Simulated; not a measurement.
# Conductance against length: trans-(CH=CH)1 chain with isocyanide ends, between Au (111) faces with adatoms, and longer members

Wanted: G and thermopower along the series, and a fit against length.

Program: an electronic-structure code. Level of theory: DFT PBE, plane waves, PAW; relaxation of a junction, electrodes held but for their tips, in the first sound run; inputs show where later runs differ. Results are calculated unless marked as measured.

### 1. The starting structure

The cell holds 82 atoms: 74 Au, 4 C, 2 N and 2 H. Cell: a = 8.825 Å, b = 8.825 Å, c = 31.357 Å, α = 90.0°, β = 90.0°, γ = 60.0°. Electrodes: Au (111) 3x3 face with an adatom; the apex atoms were set 10.078 Å apart; the free molecule is [C-]#[N+]/C=C/[N+]#[C-]. Regions: lower lead, 37 atoms (37 Au); bridge, 8 atoms (4 C, 2 N and 2 H); upper lead, 37 atoms (37 Au). The structure is stacked along c, and the current runs across the ab planes.

### 2. Relaxation of the scattering region, 82 atoms, molecule oligoene 1, isocyanide ends, units 1

The bridge and the electrodes' tips relax, while 72 atoms stay at the lead's spacing, so that the ends still repeat as a lead.

File input.yaml:

```yaml
crystal:
  lattice:
    - [8.8246926292, 0.0, 0.0]
    - [4.4123463146, 7.6424079975, 0.0]
    - [0.0, 0.0, 31.3574573302]
  atoms:
    - { symbol: Au, position: [0.722222222, 0.722222222, 0.0] }
    - { symbol: Au, position: [0.722222222, 0.055555556, 0.0] }
    - { symbol: Au, position: [0.722222222, 0.388888889, 0.0] }
    - { symbol: Au, position: [0.055555556, 0.722222222, 0.0] }
    - { symbol: Au, position: [0.055555556, 0.055555556, 0.0] }
    - { symbol: Au, position: [0.055555556, 0.388888889, 0.0] }
    - { symbol: Au, position: [0.388888889, 0.722222222, 0.0] }
    - { symbol: Au, position: [0.388888889, 0.055555556, 0.0] }
    - { symbol: Au, position: [0.388888889, 0.388888889, 0.0] }
    - { symbol: Au, position: [0.833333333, 0.833333333, 0.076593491] }
    - { symbol: Au, position: [0.833333333, 0.166666667, 0.076593491] }
    - { symbol: Au, position: [0.833333333, 0.5, 0.076593491] }
    - { symbol: Au, position: [0.166666667, 0.833333333, 0.076593491] }
    - { symbol: Au, position: [0.166666667, 0.166666667, 0.076593491] }
    - { symbol: Au, position: [0.166666667, 0.5, 0.076593491] }
    - { symbol: Au, position: [0.5, 0.833333333, 0.076593491] }
    - { symbol: Au, position: [0.5, 0.166666667, 0.076593491] }
    - { symbol: Au, position: [0.5, 0.5, 0.076593491] }
    - { symbol: Au, position: [0.944444444, 0.944444444, 0.153186982] }
    - { symbol: Au, position: [0.944444444, 0.277777778, 0.153186982] }
    - { symbol: Au, position: [0.944444444, 0.611111111, 0.153186982] }
    - { symbol: Au, position: [0.277777778, 0.944444444, 0.153186982] }
    - { symbol: Au, position: [0.277777778, 0.277777778, 0.153186982] }
    - { symbol: Au, position: [0.277777778, 0.611111111, 0.153186982] }
    - { symbol: Au, position: [0.611111111, 0.944444444, 0.153186982] }
    - { symbol: Au, position: [0.611111111, 0.277777778, 0.153186982] }
    - { symbol: Au, position: [0.611111111, 0.611111111, 0.153186982] }
    - { symbol: Au, position: [0.055555556, 0.055555556, 0.229780472] }
    - { symbol: Au, position: [0.055555556, 0.388888889, 0.229780472] }
    - { symbol: Au, position: [0.055555556, 0.722222222, 0.229780472] }
    - { symbol: Au, position: [0.388888889, 0.055555556, 0.229780472] }
    - { symbol: Au, position: [0.388888889, 0.388888889, 0.229780472] }
    - { symbol: Au, position: [0.388888889, 0.722222222, 0.229780472] }
    - { symbol: Au, position: [0.722222222, 0.055555556, 0.229780472] }
    - { symbol: Au, position: [0.722222222, 0.388888889, 0.229780472] }
    - { symbol: Au, position: [0.722222222, 0.722222222, 0.229780472] }
    - { symbol: Au, position: [0.5, 0.5, 0.301012419] }
    - { symbol: C, position: [0.473622833, 0.499999984, 0.365489743] }
    - { symbol: "N", position: [0.458458017, 0.499999975, 0.402559182] }
    - { symbol: C, position: [0.43931232, 0.499999968, 0.448951347] }
    - { symbol: C, position: [0.560687667, 0.499999978, 0.474455162] }
    - { symbol: "N", position: [0.541541978, 0.499999978, 0.520847327] }
    - { symbol: C, position: [0.526377164, 0.499999986, 0.557916766] }
    - { symbol: H, position: [0.32514287, 0.499999984, 0.461742132] }
    - { symbol: H, position: [0.674857104, 0.499999979, 0.461664372] }
    - { symbol: Au, position: [0.5, 0.5, 0.62239409] }
    - { symbol: Au, position: [0.277777778, 0.277777778, 0.693626037] }
    - { symbol: Au, position: [0.277777778, 0.611111111, 0.693626037] }
    - { symbol: Au, position: [0.277777778, 0.944444444, 0.693626037] }
    - { symbol: Au, position: [0.611111111, 0.277777778, 0.693626037] }
    - { symbol: Au, position: [0.611111111, 0.611111111, 0.693626037] }
    - { symbol: Au, position: [0.611111111, 0.944444444, 0.693626037] }
    - { symbol: Au, position: [0.944444444, 0.277777778, 0.693626037] }
    - { symbol: Au, position: [0.944444444, 0.611111111, 0.693626037] }
    - { symbol: Au, position: [0.944444444, 0.944444444, 0.693626037] }
    - { symbol: Au, position: [0.388888889, 0.388888889, 0.770219528] }
    - { symbol: Au, position: [0.388888889, 0.722222222, 0.770219528] }
    - { symbol: Au, position: [0.388888889, 0.055555556, 0.770219528] }
    - { symbol: Au, position: [0.722222222, 0.388888889, 0.770219528] }
    - { symbol: Au, position: [0.722222222, 0.722222222, 0.770219528] }
    - { symbol: Au, position: [0.722222222, 0.055555556, 0.770219528] }
    - { symbol: Au, position: [0.055555556, 0.388888889, 0.770219528] }
    - { symbol: Au, position: [0.055555556, 0.722222222, 0.770219528] }
    - { symbol: Au, position: [0.055555556, 0.055555556, 0.770219528] }
    - { symbol: Au, position: [0.5, 0.5, 0.846813018] }
    - { symbol: Au, position: [0.5, 0.833333333, 0.846813018] }
    - { symbol: Au, position: [0.5, 0.166666667, 0.846813018] }
    - { symbol: Au, position: [0.833333333, 0.5, 0.846813018] }
    - { symbol: Au, position: [0.833333333, 0.833333333, 0.846813018] }
    - { symbol: Au, position: [0.833333333, 0.166666667, 0.846813018] }
    - { symbol: Au, position: [0.166666667, 0.5, 0.846813018] }
    - { symbol: Au, position: [0.166666667, 0.833333333, 0.846813018] }
    - { symbol: Au, position: [0.166666667, 0.166666667, 0.846813018] }
    - { symbol: Au, position: [0.611111111, 0.611111111, 0.923406509] }
    - { symbol: Au, position: [0.611111111, 0.944444444, 0.923406509] }
    - { symbol: Au, position: [0.611111111, 0.277777778, 0.923406509] }
    - { symbol: Au, position: [0.944444444, 0.611111111, 0.923406509] }
    - { symbol: Au, position: [0.944444444, 0.944444444, 0.923406509] }
    - { symbol: Au, position: [0.944444444, 0.277777778, 0.923406509] }
    - { symbol: Au, position: [0.277777778, 0.611111111, 0.923406509] }
    - { symbol: Au, position: [0.277777778, 0.944444444, 0.923406509] }
    - { symbol: Au, position: [0.277777778, 0.277777778, 0.923406509] }
kpoints:
  mp_grid: { grid: [2, 2, 1] }
scf:
  occupations: { method: fermi_dirac, width: 0.1 }
hamiltonian:
  xc: pbe
relax:
  constraints:
    - { sites: [0, 1, 2, 3, 4, 5, 6, 7, 8, 9, 10, 11, 12, 13, 14, 15, 16, 17, 18, 19, 20, 21, 22, 23, 24, 25, 26, 27, 28, 29, 30, 31, 32, 33, 34, 35, 46, 47, 48, 49, 50, 51, 52, 53, 54, 55, 56, 57, 58, 59, 60, 61, 62, 63, 64, 65, 66, 67, 68, 69, 70, 71, 72, 73, 74, 75, 76, 77, 78, 79, 80, 81] }
  f_tol: 0.05
  max_steps: 35
```

Run with:

```sh
$ dft run input.yaml --threads 16 --pin off --max-ram 61440MiB --backend cuda --events-out ev --progress --plain --runs-dir out --max-vram 78GiB
```

Numbers of over 12 decimals in the logs are rounded to 6 here.

The log of the run:

```text
Engine: dft, aarch64-unknown-linux-gnu
Pseudopotentials: kind: paw
Pseudopotential: Au, paw, valence charge 19, recommended cutoff 420 eV (normal), Au.paw
Pseudopotential: C, paw, valence charge 4, recommended cutoff 420 eV (normal), C.paw
Pseudopotential: N, paw, valence charge 5, recommended cutoff 420 eV (normal), N.paw
Pseudopotential: H, paw, valence charge 1, recommended cutoff 420 eV (normal), H.paw
Functional definition: PBE
  parameter kappa = 0.804
  parameter beta = 0.066725
  exchange = pbe_x(kappa = kappa, mu = beta*pi^2/3)
  correlation = pbe_c(beta = beta)
[...]
Crystal: 82 atoms, lattice volume = 2114.807 Å³
Basis set: ecut = 420 eV, 41319 PW (Γ), exchange–correlation on 120×120×432 points (8 copies of the dense FFT grid, shifted against one another)
Bands: 861, of which v1, the nominal top of the filled ones, is band 717 counted from 1 (716 counted from 0)
Symmetry: 2 space group operations
Space group: P-1 (ITA 2), of the structure as read, at distance tolerance 1.3e-4 Å
k-points: 4
Non-local potential: Au, projectors of the file, l = 0: 3, l = 1: 2, l = 2: 2, l = 3: 1
Non-local potential: C, projectors of the file, l = 0: 2, l = 1: 2, l = 2: 1
Non-local potential: N, projectors of the file, l = 0: 2, l = 1: 2, l = 2: 1
Non-local potential: H, projectors of the file, l = 0: 2, l = 1: 1
PAW form: soft (Blöchl's): semilocal exchange-correlation on the pseudo side does not see the compensation charge
PAW one-centre angular grid: Au, 590 points (default); XC on 64 Gauss nodes
PAW one-centre angular grid: C, 110 points (default); XC on 64 Gauss nodes
PAW one-centre angular grid: N, 110 points (default); XC on 64 Gauss nodes
PAW one-centre angular grid: H, 110 points (default); XC on 64 Gauss nodes
Initial density: superposition of atomic densities (neutral atoms: chi_scale 0, normalization atom), corrected by the library's trained network
Initial wavefunctions: pseudopotential atomic-orbital guess
[...]
Functional: x = pbe(κ = 0.804, μ = 0.219515), c = pbe(β = 0.066725)
SCF iter   1: F=—  HF=-974842.168039 eV  |F-HF|=—  |Δ(HF+E_count)|=         —  Δρ=4.56e-3  dr2=8.76e0  ethr=1.77e-3  ⟨swp⟩=6.0  Hψ=12958  notcnv=0  defer=201
preconditioner: auto → LDOS  [metal: Δε(μ)=0.080 eV  Ē_g=9.096 eV  σ=0.100 eV  W_gap=0.19  n_scr=612 (ndim 8)  ℏωp=23.4 eV  f_vac=0.318  D(μ)=39.30/eV (n_scr^D=240)  β→1.0]
SCF iter   2: F=—  HF=-974843.350931 eV  |F-HF|=—  |Δ(HF+E_count)|=    1.18e0  Δρ=1.27e-2  dr2=2.61e1  ethr=6.11e-4  ⟨swp⟩=3.0  Hψ=5798  notcnv=0  defer=417  recentre
[...]
SCF iter   8: F=-974841.718157 eV  HF=-974841.718204 eV  |F-HF|=4.68e-5  |Δ(HF+E_count)|=   6.56e-5  Δρ=4.51e-5  dr2=6.21e-5  ethr=4.36e-9  ⟨swp⟩=3.0  Hψ=12164  notcnv=0
SCF 1 converged in 8 iterations: F = -974841.718157 eV  dr2 = 6.21e-5
  greatest PAW one-centre occupation: 1.000 electrons in one spin orbital (limit 2), on the Au atom at site 47 (counted from 0), in its partial waves of l = 0
relax step   1: F+E_penalty+E_count = -974841.71815725 eV  Δ(F+E_penalty+E_count) = +0.000e0 eV  max|allowed force component| = 4.202e0 eV/Å  Δτ_max = 0.0000 Å  (8 SCF iters, dr2 threshold 6.25e-5 eV, accepted)
[...]
iter 1 solved again at ethr=5.45e-5 eV; its pass at ethr=3.10e-3 eV (dr2=7.81e-1 eV) is discarded
SCF iter   1: F=—  HF=-974842.099844 eV  |F-HF|=—  |Δ(HF+E_count)|=         —  Δρ=4.18e-3  dr2=7.94e-1  ethr=5.45e-5  ⟨swp⟩=1.2  Hψ=12182  notcnv=0  defer=315
preconditioner: auto → LDOS  [metal: Δε(μ)=0.077 eV  Ē_g=9.042 eV  σ=0.100 eV  W_gap=0.19  n_scr=612 (ndim 8)  ℏωp=23.4 eV  f_vac=0.318  D(μ)=39.69/eV (n_scr^D=240)  β→1.0]
SCF iter   2: F=—  HF=-974842.062304 eV  |F-HF|=—  |Δ(HF+E_count)|=   3.75e-2  Δρ=2.27e-3  dr2=1.09e-1  ethr=5.45e-5  ⟨swp⟩=3.0  Hψ=5131  notcnv=0  defer=315
[...]
SCF iter   7: F=-974842.055823 eV  HF=-974842.055815 eV  |F-HF|=7.85e-6  |Δ(HF+E_count)|=   1.41e-5  Δρ=1.26e-5  dr2=3.30e-6  ethr=6.97e-9  ⟨swp⟩=3.0  Hψ=11441  notcnv=0
SCF 2 converged in 7 iterations: F = -974842.055823 eV  dr2 = 3.30e-6
relax step   2: F+E_penalty+E_count = -974842.05582271 eV  Δ(F+E_penalty+E_count) = -3.377e-1 eV  max|allowed force component| = 1.941e0 eV/Å  Δτ_max = 0.0942 Å  (7 SCF iters, dr2 threshold 1.00e-4 eV, accepted)
[...]
relax step   3: F+E_penalty+E_count = -974842.16391245 eV  Δ(F+E_penalty+E_count) = -1.081e-1 eV  max|allowed force component| = 2.640e-1 eV/Å  Δτ_max = 0.1129 Å  (7 SCF iters, dr2 threshold 1.00e-4 eV, accepted)
[...]
relax step   4: F+E_penalty+E_count = -974842.17476624 eV  Δ(F+E_penalty+E_count) = -1.085e-2 eV  max|allowed force component| = 2.868e-1 eV/Å  Δτ_max = 0.0233 Å  (6 SCF iters, dr2 threshold 4.36e-6 eV, accepted)
[...]
relax step   5: F+E_penalty+E_count = -974842.18142260 eV  Δ(F+E_penalty+E_count) = -6.656e-3 eV  max|allowed force component| = 1.822e-1 eV/Å  Δτ_max = 0.0265 Å  (5 SCF iters, dr2 threshold 5.14e-6 eV, accepted)
[...]
relax step   6: F+E_penalty+E_count = -974842.18499219 eV  Δ(F+E_penalty+E_count) = -3.570e-3 eV  max|allowed force component| = 1.003e-1 eV/Å  Δτ_max = 0.0500 Å  (5 SCF iters, dr2 threshold 1.34e-5 eV, accepted)
[...]
relax step   7: F+E_penalty+E_count = -974842.19026737 eV  Δ(F+E_penalty+E_count) = -5.275e-3 eV  max|allowed force component| = 4.732e-2 eV/Å  Δτ_max = 0.0350 Å  (5 SCF iters, dr2 threshold 3.05e-6 eV, accepted)
[...]
relax step   8: F+E_penalty+E_count = -974842.19026799 eV  Δ(F+E_penalty+E_count) = -6.139e-7 eV  max|allowed force component| = 4.756e-2 eV/Å  Δτ_max = 0.0000 Å  (4 SCF iters, accepted)
[...]
- { symbol: Au, position: [0.277778, 0.611111111, 0.153187] }
    - { symbol: Au, position: [0.611111, 0.944444, 0.153187] }
    - { symbol: Au, position: [0.611111, 0.277777778, 0.153187] }
    - { symbol: Au, position: [0.611111111, 0.611111111, 0.153187] }
    - { symbol: Au, position: [0.055556, 0.055556, 0.229780] }
    - { symbol: Au, position: [0.055556, 0.388889, 0.229780] }
    - { symbol: Au, position: [0.055556, 0.722222222, 0.229780] }
    - { symbol: Au, position: [0.388889, 0.055556, 0.229780] }
    - { symbol: Au, position: [0.388889, 0.388889, 0.229780] }
    - { symbol: Au, position: [0.388889, 0.722222222, 0.229780] }
    - { symbol: Au, position: [0.722222, 0.055556, 0.229780] }
    - { symbol: Au, position: [0.722222, 0.388889, 0.229780] }
    - { symbol: Au, position: [0.722222, 0.722222222, 0.229780] }
    - { symbol: Au, position: [0.500267, 0.503229, 0.302510] }
    - { symbol: C, position: [0.492392, 0.500845, 0.365668] }
    - { symbol: N, position: [0.480863, 0.500847, 0.403469] }
    - { symbol: C, position: [0.447573, 0.498180, 0.445820] }
    - { symbol: C, position: [0.552427, 0.501820, 0.477587] }
    - { symbol: N, position: [0.519137, 0.499153, 0.519937] }
    - { symbol: C, position: [0.507608, 0.499155, 0.557739] }
    - { symbol: H, position: [0.329412, 0.493445, 0.453405] }
    - { symbol: H, position: [0.670588, 0.506555, 0.470001] }
    - { symbol: Au, position: [0.499733, 0.496771, 0.620897] }
    - { symbol: Au, position: [0.277778, 0.277777778, 0.693626] }
    - { symbol: Au, position: [0.277778, 0.611111111, 0.693626] }
    - { symbol: Au, position: [0.277778, 0.944444, 0.693626] }
    - { symbol: Au, position: [0.611111, 0.277777778, 0.693626] }
    - { symbol: Au, position: [0.611111111, 0.611111111, 0.693626] }
    - { symbol: Au, position: [0.611111, 0.944444, 0.693626] }
    - { symbol: Au, position: [0.944444, 0.277777778, 0.693626] }
    - { symbol: Au, position: [0.944444, 0.611111111, 0.693626] }
    - { symbol: Au, position: [0.944444444, 0.944444, 0.693626] }
    - { symbol: Au, position: [0.388889, 0.388889, 0.770220] }
    - { symbol: Au, position: [0.388889, 0.722222222, 0.770220] }
    - { symbol: Au, position: [0.388889, 0.055556, 0.770220] }
    - { symbol: Au, position: [0.722222, 0.388889, 0.770220] }
    - { symbol: Au, position: [0.722222, 0.722222222, 0.770220] }
    - { symbol: Au, position: [0.722222, 0.055556, 0.770220] }
    - { symbol: Au, position: [0.055556, 0.388889, 0.770220] }
    - { symbol: Au, position: [0.055556, 0.722222222, 0.770220] }
    - { symbol: Au, position: [0.055556, 0.055556, 0.770220] }
    - { symbol: Au, position: [0.500000, 0.500000, 0.846813] }
    - { symbol: Au, position: [0.500000, 0.833333, 0.846813] }
    - { symbol: Au, position: [0.500000, 0.166667, 0.846813] }
    - { symbol: Au, position: [0.833333, 0.500000, 0.846813] }
    - { symbol: Au, position: [0.833333333, 0.833333, 0.846813] }
    - { symbol: Au, position: [0.833333, 0.166667, 0.846813] }
    - { symbol: Au, position: [0.166667, 0.500000, 0.846813] }
    - { symbol: Au, position: [0.166667, 0.833333, 0.846813] }
    - { symbol: Au, position: [0.166667, 0.166667, 0.846813] }
    - { symbol: Au, position: [0.611111111, 0.611111111, 0.923407] }
    - { symbol: Au, position: [0.611111, 0.944444, 0.923407] }
    - { symbol: Au, position: [0.611111, 0.277777778, 0.923407] }
    - { symbol: Au, position: [0.944444, 0.611111111, 0.923407] }
    - { symbol: Au, position: [0.944444444, 0.944444, 0.923407] }
    - { symbol: Au, position: [0.944444, 0.277777778, 0.923407] }
    - { symbol: Au, position: [0.277778, 0.611111111, 0.923407] }
    - { symbol: Au, position: [0.277778, 0.944444, 0.923407] }
    - { symbol: Au, position: [0.277778, 0.277777778, 0.923407] }
```

It took 14 s on 1 × NVIDIA GB200 with 16 threads of Arm Neoverse V2, shared host; peak memory 1.8 GiB; 42 s of CPU time.

Relaxation path:

| step | energy less that of the first step (eV) | largest force component (eV/Å) |
| --- | --- | --- |
| 1 | 0.0000 | 4.2018 |
| 2 | -0.3377 | 1.9405 |
| 3 | -0.4458 | 0.2640 |
| 4 | -0.4566 | 0.2868 |
| 5 | -0.4633 | 0.1822 |
| 6 | -0.4668 | 0.1003 |
| 7 | -0.4721 | 0.0473 |
| 8 | -0.4721 | 0.0476 |

Forces are held to the 2 operations that the run works with; a distortion that breaks them can't arise in this run.

The atoms that moved most (Å):

| atom | dx | dy | dz | length |
| --- | --- | --- | --- | --- |
| H45 | -0.009 | 0.050 | 0.261 | 0.266 |
| H44 | 0.009 | -0.050 | -0.261 | 0.266 |
| N39 | 0.201 | 0.006 | 0.029 | 0.204 |
| N42 | -0.201 | -0.006 | -0.029 | 0.204 |
| C38 | 0.169 | 0.006 | 0.006 | 0.170 |
| C43 | -0.169 | -0.006 | -0.006 | 0.170 |
| C40 | 0.065 | -0.014 | -0.098 | 0.119 |
| C41 | -0.065 | 0.014 | 0.098 | 0.119 |

This step gave:

| Quantity | Value |
| --- | --- |
| energy at zero smearing | -974841.5734 eV |

The largest force component on a free atom ends at 0.048 eV/Å, under the limit of 0.05. The apex atoms end 9.98 Å apart, and their nearest bridge atoms lie at 1.98 Å (Au–C) and 1.98 Å (Au–C).

(Part 1 of 5 ends here.)

[Logs are printed without paths, hosts, clocks, repeated set-up lines and the standing remarks that a program may print on its own settings, such as how far it seeks lower states.]

[Hosts, paths, dates, database ids (printed as entryN), source tags and the programs' standing remarks are cut or masked in the printed files.]
